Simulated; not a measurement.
**CaAlZn in the AlB2 type: lattice stability ahead of a resistivity run**

Question: is the lattice of CaAlZn in the AlB2 type stable, and if so, what are its coupling constant and resistivity?

Calculated with an electronic-structure code; DFT PBE, scalar-relativistic, plane waves, PAW; PAW set soft_1.

The structure was built from a prototype and need not be the compound's stable phase.

**1. The structure**

It takes space group P-6m2 (No. 187, hexagonal). The conventional cell has a = 4.356 Å, b = 4.356 Å, c = 4.574 Å, α = 90.00°, β = 90.00°, γ = 120.00°. Nearest to Ca lie 6 Zn at 3.40 Å and 6 Al at 3.40 Å. Nearest to Al lie 3 Zn at 2.52 Å and 6 Ca at 3.40 Å. Nearest to Zn lie 3 Al at 2.52 Å and 6 Ca at 3.40 Å. Farther neighbours are not listed.

**2. Relaxing cell and atoms**

Lattice constant and positions set the bands and the force constants, so the cell is relaxed first.

File input.yaml:

```yaml
crystal:
  lattice:
    - [4.35618, 0.0, 0.0]
    - [-2.17809, 3.77256, 0.0]
    - [0.0, 0.0, 4.57399]
  atoms:
    - { symbol: Ca, position: [0.0, 0.0, 0.0] }
    - { symbol: Al, position: [0.33333333, 0.66666667, 0.5] }
    - { symbol: Zn, position: [0.66666667, 0.33333333, 0.5] }
kpoints:
  mp_grid: { grid: [9, 9, 6] }
hamiltonian:
  xc: pbe
  pseudopotentials: { kind: paw, paw: { folder: soft_1 } }
scf:
  occupations: { method: gaussian, width: 0.1 }
output:
  forces: true
  stress: true
  eigenvalues: true
relax:
  adjacent_minimum: "off"
  f_tol: 0.005
  max_steps: 80
  cell: { stress_tol: 0.05 }
```

Command:

```
> dft run input.yaml --threads 4 --pin off --max-ram 12288MiB --backend cpu --events-out ev --progress --plain --runs-dir out
```

Numbers of over 12 decimals in the logs are rounded to 6 here.

The program printed:

```text
Engine: dft, x86_64-unknown-linux-gnu
Pseudopotentials: kind: paw
Pseudopotential: Ca, paw, valence charge 10, recommended cutoff 420 eV (normal), soft_1/Ca.paw
Pseudopotential: Al, paw, valence charge 3, recommended cutoff 420 eV (normal), soft_1/Al.paw
Pseudopotential: Zn, paw, valence charge 12, recommended cutoff 420 eV (normal), soft_1/Zn.paw
Functional definition: PBE
  parameter kappa = 0.804
  parameter beta = 0.066725
  exchange = pbe_x(kappa = kappa, mu = beta*pi^2/3)
  correlation = pbe_c(beta = beta)
Crystal: 3 atoms, lattice volume = 75.169 Å³
Basis set: ecut = 420 eV, 1509 PW (Γ), exchange–correlation on 60×60×64 points (8 copies of the dense FFT grid, shifted against one another)
Bands: 17, of which v1, the nominal top of the filled ones, is band 13 counted from 1 (12 counted from 0)
Symmetry: 12 space group operations
Space group: P-6m2 (ITA 187), of the structure as read, at distance tolerance 4.2e-5 Å
k-points: 48 of 486 (time reversal used)
Non-local potential: Ca, projectors of the file, l = 0: 3, l = 1: 2, l = 2: 2
Non-local potential: Al, projectors of the file, l = 0: 2, l = 1: 2, l = 2: 1
Non-local potential: Zn, projectors of the file, l = 0: 2, l = 1: 2, l = 2: 3, l = 3: 1
PAW form: soft (Blöchl's): semilocal exchange-correlation on the pseudo side does not see the compensation charge
PAW one-centre angular grid: Ca, 110 points (default); XC on 64 Gauss nodes
PAW one-centre angular grid: Al, 110 points (default); XC on 64 Gauss nodes
PAW one-centre angular grid: Zn, 590 points (default); XC on 64 Gauss nodes
Initial density: superposition of atomic densities (chi_scale 0.1, normalization cell, long waves kept (reshape's long-wave potential 0.00 eV rms))
Initial wavefunctions: pseudopotential atomic-orbital guess
Functional: x = pbe(κ = 0.804, μ = 0.219515), c = pbe(β = 0.066725)
SCF iter   1: F=—  HF=-5675.153728 eV  |F-HF|=—  |Δ(HF+E_count)|=         —  Δρ=8.78e-2  dr2=5.05e0  ethr=3.10e-3  ⟨swp⟩=6.9  Hψ=5087  notcnv=0
preconditioner: auto → Kerker (q_TF=auto, 2.271 Å⁻¹)  [metal: Δε(μ)=0.010 eV  Ē_g=5.630 eV  σ=0.100 eV  W_gap=0.06  n_scr=20 (ndim 8)  ℏωp=17.7 eV  f_vac=0.000  D(μ)=2.40/eV (n_scr^D=20)]
SCF iter   2: F=—  HF=-5674.320370 eV  |F-HF|=—  |Δ(HF+E_count)|=   8.33e-1  Δρ=3.95e-2  dr2=4.60e-1  ethr=3.10e-3  ⟨swp⟩=3.1  Hψ=2301  notcnv=0  defer=13
SCF iter   3: F=—  HF=-5674.036528 eV  |F-HF|=—  |Δ(HF+E_count)|=   2.84e-1  Δρ=1.25e-2  dr2=1.81e-1  ethr=1.84e-3  ⟨swp⟩=2.0  Hψ=1809  notcnv=0  defer=13
SCF iter   4: F=—  HF=-5674.002522 eV  |F-HF|=—  |Δ(HF+E_count)|=   3.40e-2  Δρ=5.97e-3  dr2=2.02e-2  ethr=7.23e-4  ⟨swp⟩=2.1  Hψ=1750  notcnv=0  defer=13
SCF iter   5: F=—  HF=-5674.007666 eV  |F-HF|=—  |Δ(HF+E_count)|=   5.14e-3  Δρ=3.12e-3  dr2=5.15e-3  ethr=8.10e-5  ⟨swp⟩=2.0  Hψ=1401  notcnv=0  defer=13
SCF iter   6: F=—  HF=-5674.006313 eV  |F-HF|=—  |Δ(HF+E_count)|=   1.35e-3  Δρ=4.47e-4  dr2=1.51e-4  ethr=2.06e-5  ⟨swp⟩=2.0  Hψ=1469  notcnv=0  defer=13
SCF iter   7: F=—  HF=-5674.006310 eV  |F-HF|=—  |Δ(HF+E_count)|=   2.99e-6  Δρ=2.13e-4  dr2=3.11e-5  ethr=6.04e-7  ⟨swp⟩=2.0  Hψ=928  notcnv=0  defer=13
SCF iter   8: F=—  HF=-5674.006301 eV  |F-HF|=—  |Δ(HF+E_count)|=   9.69e-6  Δρ=2.22e-5  dr2=4.94e-7  ethr=1.25e-7  ⟨swp⟩=2.0  Hψ=1195  notcnv=0  defer=13
SCF iter   9: F=-5674.006301 eV  HF=-5674.006301 eV  |F-HF|=4.46e-8  |Δ(HF+E_count)|=   1.12e-7  Δρ=9.81e-6  dr2=6.28e-8  ethr=4.00e-10  ⟨swp⟩=6.8  Hψ=4315  notcnv=0
SCF 1 converged in 9 iterations: F = -5674.006301 eV  dr2 = 6.28e-8
  greatest PAW one-centre occupation: 0.995 electrons in one spin orbital (limit 2), on the Ca atom at site 0 (counted from 0), in its partial waves of l = 0
relax step   1: F+E_penalty+E_count = -5674.00630075 eV  Δ(F+E_penalty+E_count) = +0.000e0 eV  max|allowed force component| = 1.413e-16 eV/Å  Δτ_max = 0.0000 Å  P = -1.347 GPa  Ω = 75.169 Å³  (9 SCF iters, dr2 threshold 1.00e-7 eV, accepted)
Crystal: 3 atoms, lattice volume = 72.243 Å³
Basis set: ecut = 420 eV, 1437 PW (Γ), exchange–correlation on 60×60×64 points (8 copies of the dense FFT grid, shifted against one another)
Initial density: handed on by an earlier stage of this run
Initial wavefunctions: those handed on with the density
iter 1 solved again at ethr=3.42e-5 eV; its pass at ethr=3.10e-3 eV (dr2=8.56e-3 eV) is discarded
SCF iter   1: F=—  HF=-5674.093014 eV  |F-HF|=—  |Δ(HF+E_count)|=         —  Δρ=3.03e-3  dr2=8.90e-3  ethr=3.42e-5  ⟨swp⟩=2.0  Hψ=5797  notcnv=0
preconditioner: auto → Kerker (q_TF=auto, 2.286 Å⁻¹)  [metal: Δε(μ)=0.064 eV  Ē_g=7.878 eV  σ=0.100 eV  W_gap=0.34  n_scr=20 (ndim 8)  ℏωp=18.0 eV  f_vac=0.000  D(μ)=1.69/eV (n_scr^D=8)]
SCF iter   2: F=—  HF=-5674.091480 eV  |F-HF|=—  |Δ(HF+E_count)|=   1.53e-3  Δρ=1.62e-3  dr2=2.32e-3  ethr=3.42e-5  ⟨swp⟩=2.0  Hψ=1107  notcnv=0
SCF iter   3: F=—  HF=-5674.091068 eV  |F-HF|=—  |Δ(HF+E_count)|=   4.11e-4  Δρ=9.58e-4  dr2=1.15e-3  ethr=9.27e-6  ⟨swp⟩=2.0  Hψ=1102  notcnv=0
SCF iter   4: F=—  HF=-5674.090869 eV  |F-HF|=—  |Δ(HF+E_count)|=   1.99e-4  Δρ=4.49e-4  dr2=8.76e-5  ethr=4.58e-6  ⟨swp⟩=2.0  Hψ=1216  notcnv=0
SCF iter   5: F=—  HF=-5674.090864 eV  |F-HF|=—  |Δ(HF+E_count)|=   5.65e-6  Δρ=4.58e-5  dr2=1.90e-6  ethr=3.51e-7  ⟨swp⟩=2.0  Hψ=1041  notcnv=0
SCF iter   6: F=—  HF=-5674.090864 eV  |F-HF|=—  |Δ(HF+E_count)|=   7.98e-7  Δρ=3.73e-5  dr2=6.15e-7  ethr=1.20e-9  ⟨swp⟩=7.2  Hψ=4542  notcnv=0
SCF iter   7: F=-5674.090864 eV  HF=-5674.090864 eV  |F-HF|=7.28e-9  |Δ(HF+E_count)|=   8.91e-8  Δρ=5.95e-6  dr2=2.58e-8  ethr=1.20e-9  ⟨swp⟩=6.0  Hψ=3682  notcnv=0
SCF 2 converged in 7 iterations: F = -5674.090864 eV  dr2 = 2.58e-8
relax step   2: F+E_penalty+E_count = -5674.09086441 eV  Δ(F+E_penalty+E_count) = -8.456e-2 eV  max|allowed force component| = 7.614e-17 eV/Å  Δτ_max = 0.0000 Å  P = -0.456 GPa  Ω = 72.243 Å³  energy of the carried Pulay correction = +5.164e-4 eV  (7 SCF iters, dr2 threshold 3.00e-7 eV, accepted)
Crystal: 3 atoms, lattice volume = 70.882 Å³
Basis set: ecut = 420 eV, 1387 PW (Γ), exchange–correlation on 60×60×64 points (8 copies of the dense FFT grid, shifted against one another)
iter 1 solved again at ethr=1.52e-5 eV; its pass at ethr=3.10e-3 eV (dr2=3.81e-3 eV) is discarded
SCF iter   1: F=—  HF=-5674.160458 eV  |F-HF|=—  |Δ(HF+E_count)|=         —  Δρ=2.00e-3  dr2=3.83e-3  ethr=1.52e-5  ⟨swp⟩=1.9  Hψ=6539  notcnv=0
preconditioner: auto → Kerker (q_TF=auto, 2.293 Å⁻¹)  [metal: Δε(μ)=0.056 eV  Ē_g=7.948 eV  σ=0.100 eV  W_gap=0.30  n_scr=20 (ndim 8)  ℏωp=18.2 eV  f_vac=0.000  D(μ)=1.54/eV (n_scr^D=8)]
SCF iter   2: F=—  HF=-5674.160223 eV  |F-HF|=—  |Δ(HF+E_count)|=   2.36e-4  Δρ=1.31e-3  dr2=1.66e-3  ethr=1.52e-5  ⟨swp⟩=1.1  Hψ=820  notcnv=0
SCF iter   3: F=—  HF=-5674.160138 eV  |F-HF|=—  |Δ(HF+E_count)|=   8.51e-5  Δρ=3.35e-4  dr2=6.16e-5  ethr=6.63e-6  ⟨swp⟩=2.2  Hψ=1197  notcnv=0
SCF iter   4: F=—  HF=-5674.160120 eV  |F-HF|=—  |Δ(HF+E_count)|=   1.77e-5  Δρ=2.79e-4  dr2=3.00e-5  ethr=2.46e-7  ⟨swp⟩=3.6  Hψ=1644  notcnv=0
SCF iter   5: F=—  HF=-5674.160115 eV  |F-HF|=—  |Δ(HF+E_count)|=   5.13e-6  Δρ=1.00e-4  dr2=4.72e-6  ethr=1.20e-7  ⟨swp⟩=2.0  Hψ=1055  notcnv=0
SCF iter   6: F=-5674.160114 eV  HF=-5674.160114 eV  |F-HF|=9.28e-9  |Δ(HF+E_count)|=   9.56e-7  Δρ=1.54e-5  dr2=2.12e-7  ethr=1.20e-9  ⟨swp⟩=5.9  Hψ=5098  notcnv=0
SCF 3 converged in 6 iterations: F = -5674.160114 eV  dr2 = 2.12e-7
relax step   3: F+E_penalty+E_count = -5674.16011386 eV  Δ(F+E_penalty+E_count) = -6.925e-2 eV  max|allowed force component| = 5.570e-17 eV/Å  Δτ_max = 0.0000 Å  P = -0.628 GPa  Ω = 70.882 Å³  energy of the carried Pulay correction = +7.586e-4 eV  (6 SCF iters, dr2 threshold 3.00e-7 eV, accepted)
[...]
relax step   4: F+E_penalty+E_count = -5674.21211086 eV  Δ(F+E_penalty+E_count) = -5.200e-2 eV  max|allowed force component| = 1.375e-16 eV/Å  Δτ_max = 0.0000 Å  P = +0.246 GPa  Ω = 68.089 Å³  energy of the carried Pulay correction = +1.281e-3 eV  (7 SCF iters, dr2 threshold 3.00e-7 eV, accepted)
[...]
relax step   5: F+E_penalty+E_count = -5674.27693405 eV  Δ(F+E_penalty+E_count) = -6.482e-2 eV  max|allowed force component| = 1.939e-16 eV/Å  Δτ_max = 0.0000 Å  P = -0.342 GPa  Ω = 67.026 Å³  energy of the carried Pulay correction = +1.479e-3 eV  (6 SCF iters, dr2 threshold 3.00e-7 eV, accepted)
[...]
relax step   6: F+E_penalty+E_count = -5674.27919469 eV  Δ(F+E_penalty+E_count) = -2.261e-3 eV  max|allowed force component| = 1.800e-16 eV/Å  Δτ_max = 0.0000 Å  P = +0.465 GPa  Ω = 64.506 Å³  energy of the carried Pulay correction = +1.976e-3 eV  (6 SCF iters, dr2 threshold 3.00e-7 eV, accepted)
[...]
relax step   7: F+E_penalty+E_count = -5674.29106997 eV  Δ(F+E_penalty+E_count) = -1.188e-2 eV  max|allowed force component| = 3.373e-17 eV/Å  Δτ_max = 0.0000 Å  P = -0.029 GPa  Ω = 65.601 Å³  energy of the carried Pulay correction = +1.757e-3 eV  (6 SCF iters, dr2 threshold 3.00e-7 eV, accepted)
[...]
relax step   8: F+E_penalty+E_count = -5674.29189791 eV  Δ(F+E_penalty+E_count) = -8.279e-4 eV  max|allowed force component| = 8.963e-17 eV/Å  Δτ_max = 0.0000 Å  P = +0.142 GPa  Ω = 65.565 Å³  energy of the carried Pulay correction = +1.765e-3 eV  (4 SCF iters, dr2 threshold 3.00e-7 eV, accepted)
[...]
relax step   9: F+E_penalty+E_count = -5674.29194719 eV  Δ(F+E_penalty+E_count) = -4.928e-5 eV  max|allowed force component| = 8.900e-17 eV/Å  Δτ_max = 0.0000 Å  P = +0.009 GPa  Ω = 65.734 Å³  energy of the carried Pulay correction = +1.731e-3 eV  (4 SCF iters, dr2 threshold 7.19e-8 eV, accepted)
Basis set: ecut = 420 eV, 1313 PW (Γ), exchange–correlation on 64×64×48 points (8 copies of the dense FFT grid, shifted against one another)
Initial wavefunctions: pseudopotential atomic-orbital guess (no wavefunctions were taken with the density)
iter 1 solved again at ethr=1.74e-7 eV; its pass at ethr=3.10e-3 eV (dr2=4.36e-5 eV) is discarded
SCF iter   1: F=—  HF=-5674.290908 eV  |F-HF|=—  |Δ(HF+E_count)|=         —  Δρ=5.07e-4  dr2=1.29e-5  ethr=1.74e-7  ⟨swp⟩=3.0  Hψ=7057  notcnv=0
preconditioner: auto → none  [metal: Δε(μ)=0.084 eV  Ē_g=12.345 eV  σ=0.100 eV  W_gap=0.42  n_scr=8 (ndim 8)  ℏωp=22.0 eV  f_vac=0.000  D(μ)=0.76/eV (n_scr^D=0)]
SCF iter   2: F=—  HF=-5674.291364 eV  |F-HF|=—  |Δ(HF+E_count)|=   4.56e-4  Δρ=2.99e-4  dr2=1.07e-5  ethr=5.16e-8  ⟨swp⟩=2.0  Hψ=1113  notcnv=0
SCF iter   3: F=—  HF=-5674.291525 eV  |F-HF|=—  |Δ(HF+E_count)|=   1.61e-4  Δρ=2.40e-4  dr2=2.36e-5  ethr=4.27e-8  ⟨swp⟩=2.0  Hψ=1222  notcnv=0
SCF iter   4: F=—  HF=-5674.291517 eV  |F-HF|=—  |Δ(HF+E_count)|=   7.60e-6  Δρ=1.35e-5  dr2=1.68e-8  ethr=4.27e-8  ⟨swp⟩=2.0  Hψ=1221  notcnv=0
SCF iter   5: F=—  HF=-5674.291519 eV  |F-HF|=—  |Δ(HF+E_count)|=   1.43e-6  Δρ=4.12e-6  dr2=1.72e-9  ethr=6.73e-11  ⟨swp⟩=2.2  Hψ=1196  notcnv=0
SCF iter   6: F=—  HF=-5674.291519 eV  |F-HF|=—  |Δ(HF+E_count)|=   3.55e-8  Δρ=3.94e-7  dr2=5.25e-11  ethr=6.89e-12  ⟨swp⟩=2.6  Hψ=1243  notcnv=0
SCF iter   7: F=-5674.291519 eV  HF=-5674.291519 eV  |F-HF|=2.73e-12  |Δ(HF+E_count)|=  1.10e-10  Δρ=8.86e-8  dr2=4.20e-12  ethr=1.00e-12  ⟨swp⟩=5.6  Hψ=3358  notcnv=0
SCF 10 converged in 7 iterations: F = -5674.291519 eV  dr2 = 4.20e-12
relax step  10: F+E_penalty+E_count = -5674.29151890 eV  Δ(F+E_penalty+E_count) = +4.283e-4 eV  max|allowed force component| = 8.898e-17 eV/Å  Δτ_max = 0.0000 Å  P = +0.003 GPa  Ω = 65.734 Å³  stress off target by 1.29e-2 GPa  SCF on the basis re-selected at this cell (its energy is not comparable with the rows above)  (7 SCF iters)
basis re-selected at this cell: Δ(F+E_penalty+E_count) = +4.283e-4 eV, ΔP = -0.006 GPa vs the last step (what re-selecting the basis moved, of the pressure what is left beyond the Pulay correction that the steps carried, after the strain that the cell walked since its last selection, with what the two solves' SCF thresholds leave and, on support functions, any second-order correction that the steps lacked; it is no measure of the basis error at this ecutwfc). The dense FFT grid was sized anew with the basis: this SCF ran on 32×32×24 points, the steps before it on 30×30×32, so part of this shift can come from that change (see relax.cell in the input reference). [rest of the remark cut]
SCF converged after 7 iterations
Free energy (F): -5674.291519 eV
Harris-Foulkes:  -5674.291519 eV  (|F-HF|=2.73e-12)
Internal energy: -5674.287733 eV  (E = F + TS)
E sigma→0 (E₀):  -5674.289626 eV
Entropy (-TS):   -0.003785 eV (-1.262 meV/atom)
Fermi energy:    7.344564 eV
--- Per-component energies (eV) ---
  E_band       = -119.336910
  E_kinetic    = 422.940463
  E_local      = -2915.108395  (includes V_loc(G=0)·N_el)
  E_nonlocal   = 915.701422
  E_hartree    = 1093.276254
  E_xc         = -243.539566
  E_vxc        = -238.317044  (∫ρ·V_xc dr)
  E_paw        = -3229.630383  (= ΣΔE_a)
  E_vpaw       = -491.105583  (= ΣTr[D̂ρ^β])
  E_aug_tail   = -0.000248  (compensation charges beyond the density's cutoff)
  E_ewald      = -1717.927280
  E_smearing   = -0.003785  (= −TS)
  E_closure    = 0.000000  (closes the sum)
  Σ components = -5674.291519   (vs F -5674.291519, Δ=0.00e0)
--- Forces (eV/Å), atoms counted from 1 ---
  atom   1  Ca     0.00000000     0.00000000    -0.00000000
  atom   2  Al     0.00000000     0.00000000    -0.00000000
  atom   3  Zn     0.00000000     0.00000000     0.00000000
  max |Σ_I F_I| component: 2.85e-17 eV/Å
--- Stress (GPa, compression-positive) ---
        0.011052       0.000000       0.000000
        0.000000       0.011052      -0.000000
        0.000000      -0.000000      -0.012855
  P = ⅓ Tr σ = 0.0031 GPa (0.031 kbar)
--- Band table (eV; the first three rows and the last of 48) ---
  k-point 0: bands = [... 9 lower, 0.4243, 6.9627, 6.9627, 8.2422, 8.9461, 10.3828, 10.3828, 10.7590]
  k-point 1: bands = [... 9 lower, 0.4529, 7.2662, 7.2662, 7.6337, 8.8522, 9.6823, 9.6823, 10.4967]
  k-point 2: bands = [... 9 lower, 1.0864, 5.4354, 8.1400, 8.1400, 8.9395, 8.9395, 9.6878, 11.3576]
  k-point 47: bands = [... 9 lower, 3.4931, 3.6863, 6.2208, 6.2592, 6.9180, 9.8940, 11.4125, 11.7860]
--- Relaxed structure (9 steps of the walk, 9 accepted, 1 SCFs on fresh bases) ---
  F+E_penalty+E_count = -5674.29151890 eV   max|allowed force component| = 8.898e-17 eV/Å   (the final SCF, on the basis selected at the relaxed cell)
  cell:  # Å, volume = 65.7338 Å³
    - [4.613880, 1.4305285980825575e-17, 1.3002981861002085e-17]
    - [-2.306940, 3.995737, -6.5014909305010424e-18]
    - [1.3653138541467775e-17, 0, 3.565544]
  atoms:
    - { symbol: Ca, position: [0, 0, 0] }
    - { symbol: Al, position: [0.333333, 0.666667, 0.500000] }
    - { symbol: Zn, position: [0.666667, 0.333333, 0.500000] }
```

The job ended after 24 s (4 threads of Intel Xeon Platinum 8375C at 2.90GHz (Ice Lake), shared host; peak memory 0.49 GiB; 88 s of CPU time).

The steps of the relaxation:

| step | energy less that of the first step (eV) | largest force component (eV/Å) | pressure (GPa) | volume (Å³) |
| --- | --- | --- | --- | --- |
| 1 | 0.0000 | 0.0000 | -1.35 | 75.17 |
| 2 | -0.0846 | 0.0000 | -0.46 | 72.24 |
| 3 | -0.1538 | 0.0000 | -0.63 | 70.88 |
| 4 | -0.2058 | 0.0000 | 0.25 | 68.09 |
| 5 | -0.2706 | 0.0000 | -0.34 | 67.03 |
| 6 | -0.2729 | 0.0000 | 0.47 | 64.51 |
| 7 | -0.2848 | 0.0000 | -0.03 | 65.60 |
| 8 | -0.2856 | 0.0000 | 0.14 | 65.57 |
| 9 | -0.2856 | 0.0000 | 0.01 | 65.73 |
| 10* | -0.2852 | 0.0000 | 0.00 | 65.73 |

Relaxation steps marked * repeat the geometry before them on a plane-wave basis chosen anew for their cell, so energy and pressure can jump there.

Forces are held to the 12 operations that the run works with; a distortion that breaks them can't arise in this run.

| cell as run | before | after | change |
| --- | --- | --- | --- |
| a (Å) | 4.356 | 4.614 | +5.9 % |
| b (Å) | 4.356 | 4.614 | +5.9 % |
| c (Å) | 4.574 | 3.566 | -22.0 % |
| volume (Å³/atom) | 25.06 | 21.91 | -12.6 % |

The relaxed structure:

```xyz
3
Lattice="4.6139 0.0000 0.0000 -2.3069 3.9957 0.0000 0.0000 0.0000 3.5655" Properties=species:S:1:pos:R:3 pbc="T T T"
Ca    0.0000    0.0000    0.0000
Al    0.0000    2.6638    1.7828
Zn    2.3069    1.3319    1.7828
```

Numbers from this step:

| Quantity | Value |
| --- | --- |
| pressure | 0.003083 GPa |
| volume per atom | 21.91 Å³/atom |
| metallic on mesh | yes |
| gap on the k-mesh | 0 eV |

The largest force is now zero by symmetry and the largest stress component 0.013 GPa.

**3. Relaxing cell and atoms**

The cell moved far, so the relaxation is started again from the new cell to confirm it.

input.yaml, the sections that differ from step 2:

```yaml
crystal:
  lattice:
    - [4.613879654, 0.0, 0.0]
    - [-2.306939827, 3.9957369904, 0.0]
    - [0.0, 0.0, 3.5655444353]
  atoms:
    - { symbol: Ca, position: [0.0, 0.0, 0.0] }
    - { symbol: Al, position: [0.3333333333, 0.6666666667, 0.5] }
    - { symbol: Zn, position: [0.6666666667, 0.3333333333, 0.5] }
kpoints:
  mp_grid: { grid: [9, 9, 8] }
# hamiltonian, scf, output, relax: as in step 2
```

The program printed:

```text
[the first part of the log is left out]
  E_vxc        = -238.209213  (∫ρ·V_xc dr)
  E_paw        = -3229.561544  (= ΣΔE_a)
  E_vpaw       = -491.007475  (= ΣTr[D̂ρ^β])
  E_aug_tail   = -0.000254  (compensation charges beyond the density's cutoff)
  E_ewald      = -1711.267330
  E_smearing   = -0.010826  (= −TS)
  E_closure    = 0.000000  (closes the sum)
  Σ components = -5674.248658   (vs F -5674.248658, Δ=0.00e0)
[...]
--- Stress (GPa, compression-positive) ---
       -0.040008       0.000000       0.000000
        0.000000      -0.040008       0.000000
        0.000000       0.000000      -0.026611
  P = ⅓ Tr σ = -0.0355 GPa (-0.355 kbar)
--- Band table (eV; the first three rows and the last of 60) ---
[...]
--- Relaxed structure (4 steps of the walk, 4 accepted, 1 SCFs on fresh bases) ---
[...]
cell:  # Å, volume = 66.5254 Å³
    - [4.582385, 0.0, 0.0]
    - [-2.291192, 3.968462, 0.0]
    - [0.0, 0.0, 3.658252]
  atoms:
    - { symbol: Ca, position: [0, 0, 0.0] }
    - { symbol: Al, position: [0.333333, 0.666667, 0.5] }
    - { symbol: Zn, position: [0.666667, 0.333333, 0.5] }
```

Run time: 10 s. Hardware: 4 threads; peak memory 0.51 GiB.

The steps of the relaxation:

| step | energy less that of the first step (eV) | largest force component (eV/Å) | pressure (GPa) | volume (Å³) |
| --- | --- | --- | --- | --- |
| 1 | 0.0000 | 0.0000 | 0.11 | 65.73 |
| 2 | -0.0033 | 0.0000 | -0.02 | 66.19 |
| 3 | -0.0044 | 0.0000 | 0.06 | 66.34 |
| 4 | -0.0044 | 0.0000 | -0.04 | 66.53 |
| 5 | -0.0045 | 0.0000 | -0.04 | 66.53 |

The log counts 1 steps on a newly chosen plane-wave basis, not all of them marked here; energy and pressure can jump at such steps.

| conventional cell, symmetrised | before | after | change |
| --- | --- | --- | --- |
| a (Å) | 4.614 | 4.582 | -0.7 % |
| b (Å) | 4.614 | 4.582 | -0.7 % |
| c (Å) | 3.566 | 3.658 | +2.6 % |
| volume (Å³/atom) | 21.91 | 22.18 | +1.2 % |

The relaxed structure:

```
Ca Al Zn
1.0
     4.58238    0.00000    0.00000
    -2.29119    3.96846    0.00000
     0.00000    0.00000    3.65825
Ca Al Zn
1 1 1
Direct
  0.00000 0.00000 0.00000
  0.33333 0.66667 0.50000
  0.66667 0.33333 0.50000
```

This step gave:

| Quantity | Value |
| --- | --- |
| pressure | -0.03554 GPa |
| volume per atom | 22.18 Å³/atom |

The largest force is now zero by symmetry and the largest stress component 0.040 GPa.

(Continued in part 2 of 3.)

[Logs are printed without paths, hosts, clocks, repeated set-up lines and the standing remarks that a program may print on its own settings, such as how far it seeks lower states.]

[Hosts, paths, dates, database ids (printed as entryN), source tags and the programs' standing remarks are cut or masked in the printed files.]
